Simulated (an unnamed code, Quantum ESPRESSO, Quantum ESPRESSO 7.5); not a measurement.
# STM maps of black phosphorene, 1 layer

Wanted: constant-height and constant-current maps of black phosphorene, 1 layer.

Program: Quantum ESPRESSO 7.5. Level of theory: plane-wave DFT, LDA, GBRV ultrasoft pseudopotentials (geometry and cross-check by the unnamed code with PAW datasets; geometry under PBE). Results are calculated unless marked as measured.

Report form: the programs' logs are mostly left out.

**1. Starting point**

The cell holds 4 atoms: 4 P. Its edges and angles: a = 4.620 Å, b = 3.300 Å, c = 18.240 Å, α = 90.0°, β = 90.0°, γ = 90.0°. It derives from P. Vacuum lies along c.

**2. Geometry from the unnamed code**

A relaxation in the unnamed code fixes the structure of this slab for the runs on it.

File input.yaml:

```yaml
crystal:
  lattice:
    - [4.62, 0.0, 0.0]
    - [0.0, 3.3, 0.0]
    - [0.0, 0.0, 18.24]
  atoms:
    - { symbol: P, position: [0.09, 0.0, 0.4385964912] }
    - { symbol: P, position: [0.41, 0.5, 0.4440789474] }
    - { symbol: P, position: [0.91, 0.0, 0.5614035088] }
    - { symbol: P, position: [0.59, 0.5, 0.5559210526] }
kpoints:
  mp_grid: { grid: [8, 8, 1] }
hamiltonian:
  xc: pbe
scf:
  occupations: { method: fermi_dirac, width: 0.05 }
  convergence: { dr2_threshold: 1.0e-08 }
relax:
  f_tol: 0.02
output:
  write_potential: true
  write_density: true
  volumetric_format: npy
```

The run is started by

```bash
> dft run input.yaml --threads 2 --pin off --max-ram 4096MiB --backend cpu --events-out ev --progress --plain --runs-dir out
```

Wall time 6.8 s (2 threads of Intel Xeon 6975P-C (Granite Rapids), shared host); peak memory 0.54 GiB; 13 s of CPU time.

Relaxation path:

```tsv
step	energy less that of the first step (eV)	largest force component (eV/Å)
1	0.0000	1.0166
2	-0.0152	0.5527
3	-0.0971	0.1403
4	-0.1017	0.0090
```

The atoms that moved most (Å):

```tsv
atom	dx	dy	dz	length
P3	0.006	0.000	-0.066	0.066
P1	-0.006	0.000	0.066	0.066
P4	-0.005	0.000	0.034	0.034
P2	0.005	0.000	-0.034	0.034
```

The relaxation lowers the energy by 25 meV an atom.

Read from the output:

* free energy: -3022.6544 eV
* Fermi energy: -1.267 eV
* gap by band count: 0.8875 eV
* symmetry operations: 4

**3. Self-consistent run**

Both faces are alike, so no dipole correction is needed.

Level of this step: plane-wave DFT, LDA, GBRV ultrasoft pseudopotentials (Quantum ESPRESSO 7.5).

File scf.in:

```
&control
  prefix = 'scf'
  outdir = './out'
  pseudo_dir = './pseudo'
  calculation = 'scf'
  tprnfor = .true.
/
&system
  ibrav = 0
  nat = 4
  ntyp = 1
  ecutwfc = 40
  ecutrho = 200
  occupations = 'smearing'
  smearing = 'gaussian'
  degauss = 0.01
/
&electrons
  conv_thr = 1e-07
  mixing_beta = 0.4
  electron_maxstep = 120
  mixing_mode = 'local-TF'
/
ATOMIC_SPECIES
  P   30.9738  p_lda_v1.5.uspp.F.UPF
CELL_PARAMETERS angstrom
  4.62000000000000 0.00000000000000 0.00000000000000
  0.00000000000000 3.30000000000000 0.00000000000000
  0.00000000000000 0.00000000000000 18.24000000000000
ATOMIC_POSITIONS crystal
  P   0.088655116625 0.000000000000 0.442206434762
  P   0.411157936448 0.500000000000 0.442211304840
  P   0.911344883375 0.000000000000 0.557793565238
  P   0.588842063552 0.500000000000 0.557788695160
K_POINTS automatic
  8 8 1 0 0 0
```

The run is started by

```bash
> OMP_NUM_THREADS=1 mpirun -n 2 pw.x -nk 2 -in scf.in > scf.out
```

This step gave:

```
free energy  : -846.4421 eV
Fermi energy : -1.504 eV
```

**4. Potential by pp.x**

The electrostatic potential (plot_num = 11) is written and averaged over planes.

File pot.in:

```
&inputpp
  prefix = 'scf'
  outdir = './out'
  filplot = 'pot.dat'
  plot_num = 11
/
```

The run is started by

```bash
> OMP_NUM_THREADS=1 mpirun -n 2 pp.x -in pot.in > pot.out
```

This step gave:

```
slope of the potential above                                          : 2.40e-5 eV/Å
upper vacuum line continued to the top atoms, over the Fermi level    : 4.818 eV
slope of the potential below                                          : -1.43e-5 eV/Å
lower vacuum line continued to the bottom atoms, over the Fermi level : 4.818 eV
vacuum level at the upper face over a Fermi level inside the gap      : 4.818 eV
vacuum level at the lower face over a Fermi level inside the gap      : 4.818 eV
```

Electrostatic potential energy of an electron; zero at the Fermi level, which the smearing puts inside the gap. Table of potential energy, planar mean by z:

```tsv
z (Å)	potential energy, planar mean (eV)
0.0	4.82
0.5	4.82
1.0	4.82
1.5	4.82
2.0	4.82
2.5	4.82
3.0	4.82
3.5	4.82
4.0	4.82
4.5	4.82
5.0	4.81
5.5	4.79
6.0	4.69
6.5	4.26
7.0	2.32
7.5	-5.35
8.0	-16.9
8.5	-9.78
9.0	-0.816
9.5	-3.93
10.0	-15.9
10.5	-12.1
11.0	-0.163
11.5	3.67
12.0	4.56
12.5	4.76
13.0	4.81
13.5	4.82
14.0	4.82
14.5	4.82
15.0	4.82
15.5	4.82
16.0	4.82
16.5	4.82
17.0	4.82
17.5	4.82
18.0	4.82
```

The vacuum is flat to 0.1 meV/Å, so its level is well defined. Inside the slab the curve depends on the local part of the pseudopotentials; only the vacuum level has a meaning of its own.

**5. Non-self-consistent run on a denser mesh**

An energy window needs more k-points and empty bands than the ground state, and tightly converged tails in the vacuum.

nscf.in is the input of step 3 with these lines changed:

```diff
@@ -1,7 +1,6 @@
 &control
-  prefix = 'scf'
+  prefix = 'nscf'
   outdir = './out'
   pseudo_dir = './pseudo'
-  calculation = 'scf'
-  tprnfor = .true.
+  calculation = 'nscf'
 /
@@ -16,5 +15,6 @@
   degauss = 0.01
+  nbnd = 18
 /
 &electrons
-  conv_thr = 1e-07
+  conv_thr = 1e-09
   mixing_beta = 0.4
@@ -22,2 +22,3 @@
   mixing_mode = 'local-TF'
+  diago_full_acc = .true.
 /
@@ -35,2 +36,2 @@
 K_POINTS automatic
-  8 8 1 0 0 0
+  14 20 1 0 0 0
```

The run is started by

```bash
> cp -r out/scf.save out/nscf.save
> cp out/scf.xml out/nscf.xml
> OMP_NUM_THREADS=1 mpirun -n 2 pw.x -nk 1 -in nscf.in > nscf.out
```

Numbers from this step:

```
Fermi energy : -1.496 eV
```

**6. Image for the window -1 to 0 eV**

plot_num = 10 sums |ψ|² between emin and emax. In the Tersoff-Hamann picture the current is taken as proportional to this sum, best at low bias; filled states show at negative sample bias.

File ildos0.in:

```
&inputpp
  prefix = 'nscf'
  outdir = './out'
  filplot = 'ildos0.dat'
  plot_num = 10
  emin = -2.4961
  emax = -1.4961
/
```

The run is started by

```bash
> OMP_NUM_THREADS=1 mpirun -n 2 pp.x -in ildos0.in > ildos0.out
```

Read from the output:

```
corrugation, -1 to 0 eV, current set at 3.5 Å                                   : 1.456 Å
decay constant κ of the states from -1 to 0 eV (the density falls as exp(−2κz)) : 1.483 Å⁻¹
```

Window -1 to 0 eV. The planar mean of the window's density by height over the top atom:

```tsv
height over the top atom (Å)	planar mean of the window's density (e/Å³)
1.50	0.00108
1.70	6.1e-4
1.90	3.4e-4
2.10	1.9e-4
2.30	1.0e-4
2.50	5.5e-5
2.70	3.0e-5
2.90	1.6e-5
3.10	8.9e-6
3.30	4.9e-6
3.50	2.7e-6
3.70	1.5e-6
3.90	8.6e-7
4.10	4.8e-7
4.30	2.8e-7
4.50	1.6e-7
4.70	1.0e-7
4.90	6.3e-8
```

Density over a1 and a2. Window -1 to 0 eV about the Fermi level; constant height, 2.5 Å over the top atom.

Ten even steps from '0' (0.02 × 1e-4 e/Å³) to '9' (1.37 × 1e-4 e/Å³), each cell a mean:
```
986532100000112233222334578999
876432000000122333332334567899
875431000001123333333334567888
765321000001233444433333456777
654321000011234555444333445666
543210000012345666554433344555
433210000012456777665433334444
332110000123457888765443333333
322100000123567899876543333333
221100000123578999986543222233
221100000123578999986543222222
221100000123578999986543222232
222100000123567999876543323333
332100000123467888776443333333
432210000012456777765433333444
443210000012345666654433344555
554321000011334555544333445666
665321000001233444443333456777
765421000001223333333334567788
876432000000122333333334567899
986432100000122233222334578999
986532100000112222222334578999
```
Columns: a1 from 0 to 0.975; rows upwards: a2 from 0 to 0.967.

Density over a1 and a2. Window -1 to 0 eV about the Fermi level; constant height, 3.5 Å over the top atom.

Ten even steps from '0' (0.03 × 1e-6 e/Å³) to '9' (5.12 × 1e-6 e/Å³), each cell a mean:
```
877531110011234556655667789999
876432100001234556666677788999
876431110012234556666666888999
766422100012344566666667788888
765321000112345677776666777887
654321000112456778877766777777
544321000123466888888776666766
543211001123567899988777666665
543210000124468899988777666655
443210001124578999988776655655
443210000133678999988876665555
433210001123578999998776655655
543210000124478899988777666655
543210001123567899988767666665
544321001123467888888776666666
654321000012456778877766767777
654321000112345677777766777887
765421100012345566766667788888
876421110012234556666667888999
876432100011245556666677788999
877431110011234556656677789999
987532100011234455556667888999
```
Columns: a1 from 0 to 0.975; rows upwards: a2 from 0 to 0.967.

Tip height over the top atom over a1 and a2. Window -1 to 0 eV about the Fermi level; constant current, set by the mean density at 3.5 Å.

Ten even steps from '0' (2.32 Å) to '9' (3.72 Å), each cell a mean:
```
998876530035677888888889999999
998876530135678888899889999999
998876421245778888888899999999
988776421346778889999999999999
888765422356788899999999999999
888765322457788999999989999999
887764212567888999999999999998
887654113567889999999998888988
887653113567889999999998888888
877653013567889999999998888888
877642014567899999999999988888
877643013567889999999998888888
877653013567889999999998898888
887654113567889999999998888888
887764212567889999999999999998
888765312467788999999989999999
888765422356788899999999999999
988776421356778889999999999999
998876421246778888998899999999
998876530135678888888889999999
998876530135677888888889999999
998876530035678888888999999999
```
Columns: a1 from 0 to 0.975; rows upwards: a2 from 0 to 0.967.

Density of the states in the window in the ca plane at fractional y = 0.000, with atoms of P within 0.2 Å of it.

Ten steps, logarithmic in the rise over the least value, from '0' (0.00 × 1e-2 Å⁻³) to '9' (2.64 × 1e-2 Å⁻³), each cell a mean:
```
00000000000000135787689888985310000000000000
00000000000000023555467767875210000000000000
00000000000000001222245655643100000000000000
00000000000000000111113443321000000000000000
00000000000000012232101223321100000000000000
00000000000000012333210123321000000000000000
00000000000000012233321112211000000000000000
00000000000000012444553211100000000000000000
00000000000000135775676434431000000000000000
00000000000000246988788657764200000000000000
00000000000000247997799868975310000000000000
```
Columns run along c (18.2 Å), rows up along a (4.6 Å). Atoms in or near the plane, at fractional coordinates: P at (0.44, 0.09), P at (0.56, 0.91).

**7. States from 0 to 1 eV**

File ildos1.in:

```
&inputpp
  prefix = 'nscf'
  outdir = './out'
  filplot = 'ildos1.dat'
  plot_num = 10
  emin = -1.4961
  emax = -0.4961
/
```

The run is started by

```bash
> OMP_NUM_THREADS=1 mpirun -n 2 pp.x -in ildos1.in > ildos1.out
```

This step gave:

| Item | Value |
| --- | --- |
| corrugation, 0 to 1 eV, current set at 2.5 Å | 0.5560 Å |
| corrugation, 0 to 1 eV, current set at 3.5 Å | 0.3304 Å |
| decay constant κ of the states from 0 to 1 eV (the density falls as exp(−2κz)) | 1.038 Å⁻¹ |

Window 0 to 1 eV. The planar mean of the window's density by height over the top atom:

```tsv
height over the top atom (Å)	planar mean of the window's density (e/Å³)
1.50	0.00251
1.70	0.00176
1.90	0.00122
2.10	8.3e-4
2.30	5.6e-4
2.50	3.8e-4
2.70	2.5e-4
2.90	1.7e-4
3.10	1.1e-4
3.30	7.4e-5
3.50	4.8e-5
3.70	3.2e-5
3.90	2.1e-5
4.10	1.4e-5
4.30	8.9e-6
4.50	5.9e-6
4.70	3.8e-6
4.90	2.5e-6
```

Density over a1 and a2. Window 0 to 1 eV about the Fermi level; constant height, 2.5 Å over the top atom.

Ten even steps from '0' (2.08 × 1e-4 e/Å³) to '9' (5.89 × 1e-4 e/Å³), each cell a mean:
```
321000000001123456789999998654
321000000001123456789999998654
321100000001123456789999998654
321100000001123456789999988754
322100000000123456789999988754
322100000000122456789999988764
332100000000122456789999988765
332110000000112356789999988765
432110000000112346789999988765
432110000000112346789999988765
432110000000112346789999988765
432110000000112346789999988765
432110000000112346789999988765
332110000000112356789999988765
332100000000122456789999988765
322100000000122456789999988765
322100000000123456789999988764
321100000001123456789999988754
321100000001123456789999998654
321000000001123456789999998654
321000000001123456788999998654
321000000001123456789999998654
```
Columns: a1 from 0 to 0.975; rows upwards: a2 from 0 to 0.967.

Tip height over the top atom over a1 and a2. Window 0 to 1 eV about the Fermi level; constant current, set by the mean density at 2.5 Å.

Ten even steps from '0' (2.15 Å) to '9' (2.70 Å), each cell a mean:
```
532100000112345677899999998876
542100000112345677899999998876
543110000012345677899999998876
543210000012345667899999998876
543210000011334667899999999876
543211000011234567899999999876
543211000001234567899999999876
543221000001234567899999999876
544321000001234567899999999876
544321000000134567899999999876
554321000000134567899999999876
554321000000134567899999999876
544321000001234567899999999876
544221000001234567899999999876
543221000001234567899999999876
543211000011234567899999999876
543211000011234667899999999876
543210000012344667899999999876
543110000012345667899999998876
542100000012345677899999998876
542100000112345677899999998876
532100000112345677899999998876
```
Columns: a1 from 0 to 0.975; rows upwards: a2 from 0 to 0.967.

Density over a1 and a2. Window 0 to 1 eV about the Fermi level; constant height, 3.5 Å over the top atom.

Ten even steps from '0' (3.34 × 1e-5 e/Å³) to '9' (6.48 × 1e-5 e/Å³), each cell a mean:
```
432100000001223456789999998765
432100000001223456789999998765
432100000001223456789999998765
432110000001223456789999998765
432110000001223456789999998765
432110000001123456789999988765
432110000001123456789999998765
432110000001123456789999998765
432110000001123456789999998765
432110000000123456789999998765
432210000000123456789999998765
432110000000123456789999998765
432110000001123456789999998765
432110000001123456789999998765
432110000001123456789999998765
432110000001123456789999998765
432110000001223456789999988765
432110000001223456789999998765
432100000001223456789999998765
432100000001223456789999998765
432100000001223456789999998765
432100000001223456789999998765
```
Columns: a1 from 0 to 0.975; rows upwards: a2 from 0 to 0.967.

Tip height over the top atom over a1 and a2. Window 0 to 1 eV about the Fermi level; constant current, set by the mean density at 3.5 Å.

Ten even steps from '0' (3.31 Å) to '9' (3.63 Å), each cell a mean:
```
543210000011234667889999998876
543210000012334667889999998776
543210000011234567889999998776
543210000011234567899999998876
543210000011234567889999998876
543210000001234567889999998876
543210000001234567889999998876
543210000001234567889999998876
543211000001234567889999998876
543211000001234567889999998876
543210000001234567889999998876
543211000001234567889999998876
543211000001234567889999998876
543211000001234567889999998876
543210000001234567889999998876
543210000001234567889999998876
543210000001234567889999998876
543210000011234567889999998876
543210000011234667889999998876
543210000012334667889999998776
543210000011334667889999998876
543210000011234667889999998876
```
Columns: a1 from 0 to 0.975; rows upwards: a2 from 0 to 0.967.

**8. Image for the window -0.3 to 0 eV**

File ildos2.in:

```
&inputpp
  prefix = 'nscf'
  outdir = './out'
  filplot = 'ildos2.dat'
  plot_num = 10
  emin = -1.7961
  emax = -1.4961
/
```

The run is started by

```bash
> OMP_NUM_THREADS=1 mpirun -n 2 pp.x -in ildos2.in > ildos2.out
```

Window -0.3 to 0 eV. The planar mean of the window's density stays at 0 e/Å³ for height over the top atom from 1.5 to 4.9 Å.

The density is 0 e/Å³ all over the map of a1 and a2.

**9. Image for the window 0 to 2.2 eV**

File ildos3.in:

```
&inputpp
  prefix = 'nscf'
  outdir = './out'
  filplot = 'ildos3.dat'
  plot_num = 10
  emin = -1.4961
  emax = 0.7039
/
```

The run is started by

```bash
> OMP_NUM_THREADS=1 mpirun -n 2 pp.x -in ildos3.in > ildos3.out
```

Read from the output:

- corrugation, 0 to 2.2 eV, current set at 2.5 Å: 0.5949 Å
- corrugation, 0 to 2.2 eV, current set at 3.5 Å: 0.3194 Å
- decay constant κ of the states from 0 to 2.2 eV (the density falls as exp(−2κz)): 1.006 Å⁻¹

Window 0 to 2.2 eV. Planar mean of the window's density against height over the top atom:

```tsv
height over the top atom (Å)	planar mean of the window's density (e/Å³)
1.50	0.0137
1.70	0.00956
1.90	0.00661
2.10	0.00453
2.30	0.00309
2.50	0.00210
2.70	0.00141
2.90	9.5e-4
3.10	6.4e-4
3.30	4.3e-4
3.50	2.8e-4
3.70	1.9e-4
3.90	1.3e-4
4.10	8.3e-5
4.30	5.5e-5
4.50	3.7e-5
4.70	2.5e-5
4.90	1.7e-5
```

Tip height over the top atom over a1 and a2. Window 0 to 2.2 eV about the Fermi level; constant current, set by the mean density at 2.5 Å.

Ten even steps from '0' (2.11 Å) to '9' (2.71 Å), each cell a mean:
```
654210000011334567889999999887
654210000011334567889999999887
654210000011344667889999999887
654210000011345667889999999877
654211000011345677899999999877
543211000012345677899999998876
543211000011345678899999998876
543211000011345678899999998876
543211000011345678899999998876
543211000011345678899999998876
543211000011345678999999998876
543211000011345678899999998876
543211000011345678899999998876
543211000011345678899999998876
543211000011345678899999998876
543211000012345677899999998876
554211000012345677899999999877
654211000011345667899999999877
654210000011344667889999999877
654210000011334667889999999887
654210000011334567889999999887
654210000011334567889999999887
```
Columns: a1 from 0 to 0.975; rows upwards: a2 from 0 to 0.967.

(Part 1 of 2 ends here.)

[Logs are printed without paths, hosts, clocks, repeated set-up lines and the standing remarks that a program may print on its own settings, such as how far it seeks lower states.]

[Hosts, paths, dates, database ids (printed as entryN), source tags and the programs' standing remarks are cut or masked in the printed files.]

[Maps of the electrostatic potential energy from the unnamed code leave out the sawtooth potential of an applied field or a dipole correction, so their vacuum need not be flat; planar profiles and work functions include it.]
